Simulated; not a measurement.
# ZrS2/ZnCl2: band offsets and transmission through a thin layer, part 4 of 4

Aim: the band alignment of ZrS2/ZnCl2 and what a thin layer of the second crystal passes. The lead is ZrS2 1T layers and the layer set into it ZnCl2 1T layers, on a common net of side 3.635 Å (-0.9 % and +1.0 % against typed lattice constants near PBE's). Layer spacings come from each crystal relaxed along the normal on that net, and the joins take the mean spacing. The first steps treat the bulk crystals alone.

PBE+D3(BJ) DFT, plane waves, PAW files (the session's first sound run).

So far. Step 7 (Transmission through the layer, stack ZrS2 12 / ZnCl2 …): At the listed wavevectors the lead's channels close after -0.28 eV and open again at +0.42 eV (grid energies). At +0.62 eV, 0.2 eV over the upper of these grid energies, the mean transmission is 0, and at -0.48 eV it is 6.4e-4. In the worse lead the potential repeats within 58 meV, which the program flags as too much for a lead, so the lead is short or a field runs through it.

## Step 9: The series together

Times are for 4 threads of Intel Xeon Platinum 8488C (Sapphire Rapids), shared host. Results by setting:

| no. | barrier thickness (Å) | potential step in the lower lead (meV) | time | memory (GiB) |
| --- | --- | --- | --- | --- |
| 1 | 5.62 | 57.5 | 6.8 s | 1.0 |
| 2 | 11.37 | 57.7 | 8.4 s | 1.3 |
| 3 | 17.13 | 57.6 | 12 s | 1.6 |

The runs together. Transmission, mean over the listed wavevectors against energy, zero at the Fermi level:

| energy (eV) | 5.62 | 11.37 | 17.13 |
| --- | --- | --- | --- |
| -1.780 | 0.111 | 0.0137 | 0.00159 |
| -1.580 | 0.110 | 0.00892 | 6.7e-4 |
| -1.380 | 0.0973 | 0.00586 | 3.2e-4 |
| -1.180 | 0.0808 | 0.00386 | 1.7e-4 |
| -0.980 | 0.0661 | 0.00256 | 9.2e-5 |
| -0.780 | 0.0501 | 0.00164 | 5.1e-5 |
| -0.580 | 0.0327 | 9.4e-4 | 2.7e-5 |
| -0.380 | 0.0129 | 3.5e-4 | 9.2e-6 |
| -0.180 | 0 | 0 | 0 |
| 0.020 | 0 | 0 | 0 |
| 0.220 | 0 | 0 | 0 |
| 0.420 | 0.00377 | 3.4e-5 | 3.5e-7 |
| 0.620 | 0 | 0 | 0 |
| 0.820 | 0 | 0 | 0 |
| 1.020 | 0 | 0 | 0 |
| 1.220 | 0 | 0 | 0 |
| 1.420 | 0 | 0 | 0 |
| 1.620 | 0 | 0 | 0 |
| 1.820 | 0 | 0 | 0 |
| 1.870 | 0.495 | 0.381 | 0.204 |
| 2.020 | 0.353 | 0.196 | 0.164 |
| 2.220 | 0.0937 | 0.0897 | 0.491 |

## Step 10: Band offsets

This step: Band offsets by the line-up of averaged potentials, PBE DFT, plane waves, PAW files.

The middles of both crystals in the thickest stack are taken as bulk-like. The averaged potential there ties each bulk run's band edges to one scale.

The input, align.yaml:

```yaml
offset:
  left: { bulk: { run: ZrS2.run }, window: [6.242, 13.914], period: 5.7194 }
  right: { bulk: { run: ZnCl2.run }, window: [27.264, 33.02], period: 5.7561 }
  interface: { run: b9.run, axis: 3 }
```

Command:

```
$ dft align-bands align.yaml -- --threads 4 --pin off
```

Numbers of over 12 decimals in the logs are rounded to 6 here.

Output:

```text
valence offset -1.855 eV, conduction offset +1.531 eV (right less left)
  left: levels by pbe on the potential of pbe; from 6.24 to 13.91 Å its average varies by 0.0002 eV and climbs by +0.0000; the bulk's density to 0.00 %
  right: levels by pbe on the potential of pbe; from 27.26 to 33.02 Å its average varies by 0.0003 eV and climbs by -0.0000; the bulk's density to 0.00 %
  line-up +2.1914 eV
```

Elapsed: 0.07 s, on 4 threads of Intel Xeon Platinum 8488C (Sapphire Rapids), shared host.

This step gave:

| Property | Result |
| --- | --- |
| valence-band offset | -1.855 eV |
| conduction-band offset | 1.531 eV |
| line-up of the mean potentials | 2.191 eV |
| climb of the potential across the left window | 2.20e-6 eV |
| climb of the potential across the right window | -1.99e-5 eV |

The valence offset is -1.85 eV. Inside the windows the averaged potential varies by 3.0e-4 eV at most, within the program's limit of 0.03 eV. By hand: the valence edge lies +3.812 eV from the mean potential in the first crystal and -0.234 eV in the second, and the means differ by +2.191 eV across the join, so the offset is (-0.234) − (+3.812) + (+2.191) = -1.855 eV.

## Step 11: The alignment as a diagram

This step: Band alignment, PBE DFT, plane waves, PAW files.

No new run: the edges on one scale.

The band alignment (eV, zero at the valence edge of the left side):

|  | conduction bottom | valence top |
| --- | --- | --- |
| ZrS2 (PBE) | 0.66 | 0.00 |
| ZnCl2 (PBE) | 2.19 | -1.85 |

## Step 12: Relaxation

This step: PBE+D3(BJ) DFT, plane waves, PAW files.

The stack is relaxed at a fixed cell, since the spacings at the joins were only estimated. The total length stays as laid. The atoms in the middle of the lead are held.

The input, input.yaml:

```yaml
crystal:
  lattice:
    - [3.635, 0.0, 0.0]
    - [-1.8175, 3.1480023428, 0.0]
    - [0.0, 0.0, 40.1459249086]
  atoms:
    - { symbol: S, position: [0.3333333333, 0.6666666667, 0.0] }
    - { symbol: Zr, position: [0.0, 0.0, 0.0363709222] }
    - { symbol: S, position: [0.6666666667, 0.3333333333, 0.0727418444] }
    - { symbol: S, position: [0.3333333333, 0.6666666667, 0.1424645625] }
    - { symbol: Zr, position: [0.0, 0.0, 0.1788354847] }
    - { symbol: S, position: [0.6666666667, 0.3333333333, 0.2152064069] }
    - { symbol: S, position: [0.3333333333, 0.6666666667, 0.284929125] }
    - { symbol: Zr, position: [0.0, 0.0, 0.3213000472] }
    - { symbol: S, position: [0.6666666667, 0.3333333333, 0.3576709694] }
    - { symbol: S, position: [0.3333333333, 0.6666666667, 0.4273936875] }
    - { symbol: Zr, position: [0.0, 0.0, 0.4637646097] }
    - { symbol: S, position: [0.6666666667, 0.3333333333, 0.5001355319] }
    - { symbol: Cl, position: [0.3333333333, 0.6666666667, 0.5733073049] }
    - { symbol: Zn, position: [0.0, 0.0, 0.6066871826] }
    - { symbol: Cl, position: [0.6666666667, 0.3333333333, 0.6400670604] }
    - { symbol: Cl, position: [0.3333333333, 0.6666666667, 0.7166878882] }
    - { symbol: Zn, position: [0.0, 0.0, 0.750067766] }
    - { symbol: Cl, position: [0.6666666667, 0.3333333333, 0.7834476437] }
    - { symbol: Cl, position: [0.3333333333, 0.6666666667, 0.8600684716] }
    - { symbol: Zn, position: [0.0, 0.0, 0.8934483493] }
    - { symbol: Cl, position: [0.6666666667, 0.3333333333, 0.926828227] }
kpoints:
  mp_grid: { grid: [8, 8, 1] }
scf:
  occupations: { method: fixed }
  max_iter: 120
hamiltonian:
  xc: pbe
  dispersion: d3bj
relax:
  f_tol: 0.03
  max_steps: 40
  constraints: [{ sites: [3, 4, 5, 6, 7, 8] }]
output:
  forces: true
```

Command:

```
$ dft run input.yaml --threads 4 --pin off --max-ram 10240MiB --backend cpu --events-out ev --progress --plain --runs-dir out
```

Output:

```text
[...]
Crystal: 21 atoms, lattice volume = 459.389 Å³
Basis set: ecut = 420 eV, 8823 PW (Γ), exchange–correlation on 50×50×540 points (8 copies of the dense FFT grid, shifted against one another)
Bands: 108, of which v1, the nominal top of the filled ones, is band 87 counted from 1 (86 counted from 0)
Symmetry: 12 space group operations
[...]
k-points: 10 of 64
[...]
SCF iter   1: F=—  HF=-40420.448350 eV  |F-HF|=—  |Δ(HF+E_count)|=         —  Δρ=1.45e-3  dr2=5.33e-2  ethr=1.77e-3  ⟨swp⟩=4.8  Hψ=3509  notcnv=0  defer=171
[...]
SCF iter   6: F=-40420.440530 eV  HF=-40420.440535 eV  |F-HF|=5.79e-6  |Δ(HF+E_count)|=   3.67e-5  Δρ=4.27e-5  dr2=1.49e-5  ethr=1.29e-8  ⟨swp⟩=3.0  Hψ=3737  notcnv=0
SCF 1 converged in 6 iterations: F = -40420.440530 eV  dr2 = 1.49e-5
[...]
relax step   1: F+E_penalty+E_count = -40420.44052966 eV  Δ(F+E_penalty+E_count) = +0.000e0 eV  max|allowed force component| = 2.500e-2 eV/Å  Δτ_max = 0.0000 Å  (6 SCF iters, dr2 threshold 2.25e-5 eV, accepted)
[...]
SCF iter   5: F=-40420.440535 eV  HF=-40420.440535 eV  |F-HF|=3.22e-8  |Δ(HF+E_count)|=   7.79e-8  Δρ=2.68e-6  dr2=7.51e-8  ethr=5.75e-11  ⟨swp⟩=2.6  Hψ=3558  notcnv=0
SCF 2 converged in 5 iterations: F = -40420.440535 eV  dr2 = 7.51e-8
relax step   2: F+E_penalty+E_count = -40420.44053540 eV  Δ(F+E_penalty+E_count) = -5.744e-6 eV  max|allowed force component| = 2.585e-2 eV/Å  Δτ_max = 0.0000 Å  (5 SCF iters, accepted)
SCF converged after 5 iterations
Free energy (F): -40420.440535 eV
[...]
Internal energy: -40420.440535 eV  (E = F + TS)
E sigma→0 (E₀):  -40420.440535 eV
Fermi energy:    6.223047 eV
[...]
--- Forces (eV/Å), atoms counted from 1 ---
  atom   1  S     -0.00000000    -0.00000000     0.00783995
  atom   2  Zr     0.00000000     0.00000000    -0.00430284
  atom   3  S      0.00000000     0.00000000     0.00379682
  atom   4  S      0.00000000    -0.00000000     0.00060985
  atom   5  Zr     0.00000000    -0.00000000     0.00080365
  atom   6  S     -0.00000000     0.00000000     0.00041134
  atom   7  S      0.00000000    -0.00000000    -0.00041134
  atom   8  Zr    -0.00000000     0.00000000    -0.00080365
  atom   9  S      0.00000000     0.00000000    -0.00060985
  atom  10  S      0.00000000    -0.00000000    -0.00379682
  atom  11  Zr     0.00000000    -0.00000000     0.00430284
  atom  12  S      0.00000000     0.00000000    -0.00783995
  atom  13  Cl     0.00000000     0.00000000     0.02585497
  atom  14  Zn    -0.00000000     0.00000000    -0.01260627
  atom  15  Cl     0.00000000    -0.00000000    -0.00099569
  atom  16  Cl     0.00000000     0.00000000    -0.00255040
  atom  17  Zn     0.00000000     0.00000000     0.00000000
  atom  18  Cl     0.00000000    -0.00000000     0.00255040
  atom  19  Cl     0.00000000     0.00000000     0.00099569
  atom  20  Zn     0.00000000    -0.00000000     0.01260627
  atom  21  Cl     0.00000000    -0.00000000    -0.02585497
  max |Σ_I F_I| component: 7.39e-17 eV/Å
--- Relaxed structure (2 steps of the walk, 2 accepted, 0 SCFs on fresh bases) ---
  F+E_penalty+E_count = -40420.44053540 eV   max|allowed force component| = 2.585e-2 eV/Å
  atoms:
    - { symbol: S, position: [0.333333, 0.666667, 7.1428422039543886e-12] }
    - { symbol: Zr, position: [0.0, 0.0, 0.036371] }
    - { symbol: S, position: [0.666667, 0.333333, 0.072742] }
    - { symbol: S, position: [0.333333, 0.666667, 0.142465] }
    - { symbol: Zr, position: [0.0, 0.0, 0.178835] }
    - { symbol: S, position: [0.666667, 0.333333, 0.215206] }
    - { symbol: S, position: [0.333333, 0.666667, 0.284929] }
    - { symbol: Zr, position: [0.0, 0.0, 0.321300] }
    - { symbol: S, position: [0.666667, 0.333333, 0.357671] }
    - { symbol: S, position: [0.333333, 0.666667, 0.427394] }
    - { symbol: Zr, position: [0.0, 0.0, 0.463765] }
    - { symbol: S, position: [0.666667, 0.333333, 0.500136] }
    - { symbol: Cl, position: [0.333333, 0.666667, 0.573307] }
    - { symbol: Zn, position: [0.0, 0.0, 0.606687] }
    - { symbol: Cl, position: [0.666667, 0.333333, 0.640067] }
    - { symbol: Cl, position: [0.333333, 0.666667, 0.716688] }
    - { symbol: Zn, position: [0.0, 0.0, 0.750068] }
    - { symbol: Cl, position: [0.666667, 0.333333, 0.783448] }
    - { symbol: Cl, position: [0.333333, 0.666667, 0.860068] }
    - { symbol: Zn, position: [0.0, 0.0, 0.893448] }
    - { symbol: Cl, position: [0.666667, 0.333333, 0.926828] }
```

The job ended after 7.6 s (4 threads; peak memory 1.6 GiB; 29 s of CPU time).

Hardly anything moved in the relaxation; the energy changed by under 0.2 meV an atom.

Numbers from this step:

| Item | Value |
| --- | --- |
| free energy | -40420.4405 eV |
| Fermi energy | 6.223 eV |

The largest force component on a free atom ends at 0.026 eV/Å.

## Step 13: T(E) with relaxed joins, stack ZrS2 12 / ZnCl2 9, barrier thickness 17.13 Å

This step: PBE DFT, plane waves, PAW files; ballistic transmission by layer matching, the first crystal as both leads.

T(E) again on the relaxed positions.

Changes to input.yaml since step 12:

```diff
@@ -30,3 +30,3 @@
 scf:
-  occupations: { method: fixed }
+  occupations: { method: fermi_dirac, width: 0.02585 }
   max_iter: 120
@@ -34,8 +34,16 @@
   xc: pbe
-  dispersion: d3bj
-relax:
-  f_tol: 0.03
-  max_steps: 40
-  constraints: [{ sites: [3, 4, 5, 6, 7, 8] }]
 output:
-  forces: true
+  eigenvalues: true
+  dos: null
+  transmission:
+    leads: [[4, 7]]
+    kpoints: [[0.0, 0.0], [0.0, 0.5]]
+    e_range: [-1.83, 2.37]
+    de: 0.05
+  write_potential: true
+  write_density: true
+  volumetric_format: npy
+checkpoint:
+  write: relaxed.run
+  compress: false
+  write_wavefunctions: false
```

Output:

```text
[...]
Crystal: 21 atoms, lattice volume = 459.389 Å³
Basis set: ecut = 420 eV, 8823 PW (Γ)
Bands: 108, of which v1, the nominal top of the filled ones, is band 87 counted from 1 (86 counted from 0)
Symmetry: 12 space group operations
[...]
k-points: 10 of 64
[...]
SCF iter   1: F=—  HF=-40414.065307 eV  |F-HF|=—  |Δ(HF+E_count)|=         —  Δρ=1.45e-3  dr2=5.35e-2  ethr=1.77e-3  ⟨swp⟩=6.1  Hψ=4400  notcnv=0  defer=13
[...]
SCF iter  10: F=-40414.057429 eV  HF=-40414.057429 eV  |F-HF|=1.85e-8  |Δ(HF+E_count)|=   8.43e-9  Δρ=1.43e-6  dr2=2.84e-8  ethr=5.75e-11  ⟨swp⟩=2.4  Hψ=1944  notcnv=0
SCF 1 converged in 10 iterations: F = -40414.057429 eV  dr2 = 2.84e-8
[...]
transmission: 12 of 114 steps passed
transmission: 24 of 114 steps passed
[...]
transmission: 114 of 114 steps passed
SCF converged after 10 iterations
Free energy (F): -40414.057429 eV
[...]
Internal energy: -40414.057429 eV  (E = F + TS)
E sigma→0 (E₀):  -40414.057429 eV
Fermi energy:    6.672778 eV
[...]
--- Band table (eV; the first three rows and the last of 10) ---
  k-point 0: bands = [... 83 lower, 6.1147, 6.1587, 6.1587, 6.2194, 7.7787, 7.7787, 7.7936, 7.7936, ... 17 higher]
  k-point 1: bands = [... 83 lower, 5.7334, 5.7898, 5.9204, 6.2229, 7.8250, 7.8461, 7.8672, 7.8803, ... 17 higher]
  k-point 2: bands = [... 83 lower, 5.3516, 5.5116, 5.7339, 5.9235, 7.5547, 7.5737, 7.5996, 7.6280, ... 17 higher]
  k-point 9: bands = [... 83 lower, 4.7188, 4.7240, 4.7396, 4.7868, 8.3037, 8.3480, 8.3923, 8.4188, ... 17 higher]
--- Transmission ---
  basis      : 97 plane waves across, 57 finite elements along
  points     : 2, as listed
[...]
channels       : 0.000000e0 a spin
[...]
slowest decay  : 0.1176 /Å at (0.0000, 0.0000)
  junction   : crystal 0 to crystal 0, 10.04 to 44.47 Å
    transmission   : 0.000000e0 a spin
[...]
```

The job ended after 12 s (4 threads; peak memory 1.6 GiB).

Numbers from this step:

```yaml
free_energy: -40414.0574 eV
fermi_energy: 6.673 eV
```

One spin. Table of transmission, mean over the listed wavevectors by energy, zero at the Fermi level:

| energy (eV) | transmission, mean over the listed wavevectors |
| --- | --- |
| -1.780 | 0.00159 |
| -1.580 | 6.7e-4 |
| -1.380 | 3.2e-4 |
| -1.180 | 1.7e-4 |
| -0.980 | 9.2e-5 |
| -0.780 | 5.1e-5 |
| -0.580 | 2.7e-5 |
| -0.380 | 9.2e-6 |
| -0.180 | 0 |
| 0.020 | 0 |
| 0.220 | 0 |
| 0.420 | 3.5e-7 |
| 0.620 | 0 |
| 0.820 | 0 |
| 1.020 | 0 |
| 1.220 | 0 |
| 1.420 | 0 |
| 1.620 | 0 |
| 1.820 | 0 |
| 1.870 | 0.204 |
| 2.020 | 0.164 |
| 2.220 | 0.491 |

At the listed wavevectors the lead's channels close after -0.28 eV and open again at +0.42 eV (grid energies). At +0.62 eV, 0.2 eV over the upper of these grid energies, the mean transmission is 0, and at -0.48 eV it is 1.7e-5. In the worse lead the potential repeats within 58 meV, which the program flags as too much for a lead, so the lead is short or a field runs through it.

## Step 14: Band offsets on the relaxed joins

This step: Band offsets by the line-up of averaged potentials, PBE DFT, plane waves, PAW files.

The spacings at the joins set the interface dipole, so the alignment is repeated on the relaxed stack.

The input, align.yaml:

```yaml
offset:
  left: { bulk: { run: ZrS2.run }, window: [6.242, 13.914], period: 5.7194 }
  right: { bulk: { run: ZnCl2.run }, window: [27.264, 33.02], period: 5.7561 }
  interface: { run: relaxed.run, axis: 3 }
```

Command:

```
$ dft align-bands align.yaml -- --threads 4 --pin off
```

Output:

```text
valence offset -1.855 eV, conduction offset +1.531 eV (right less left)
[...]
line-up +2.1914 eV
```

The job ended after 0.07 s (4 threads).

The valence offset is -1.85 eV. Inside the windows the averaged potential varies by 3.0e-4 eV at most, within the program's limit of 0.03 eV. By hand: the valence edge lies +3.812 eV from the mean potential in the first crystal and -0.234 eV in the second, and the means differ by +2.191 eV across the join, so the offset is (-0.234) − (+3.812) + (+2.191) = -1.855 eV.

## Step 15: Summary of results

```json
{
 "valence-band offset (barrier less lead)": "-1.85 eV",
 "conduction-band offset (barrier less lead)": "1.53 eV",
 "valence-band offset, relaxed joins": "-1.85 eV",
 "conduction-band offset, relaxed joins": "1.53 eV"
}
```

In words: On joins as laid the valence offset is -1.85 eV and the conduction offset +1.53 eV. The second crystal's gap straddles the lead's (type I), so it is a barrier for electrons and for holes. The offsets join the lowest edges, whatever their valley, so carriers of one wavevector can meet a higher barrier. On relaxed joins the offsets are -1.85 and +1.53 eV, of the same type. A semilocal functional narrows gaps, and that error enters the offsets. The transmission is the mean over the listed wavevectors alone, without spin-orbit coupling.

[Logs are printed without paths, hosts, clocks, repeated set-up lines and the standing remarks that a program may print on its own settings, such as how far it seeks lower states.]

[Hosts, paths, dates, database ids (printed as entryN), source tags and the programs' standing remarks are cut or masked in the printed files.]
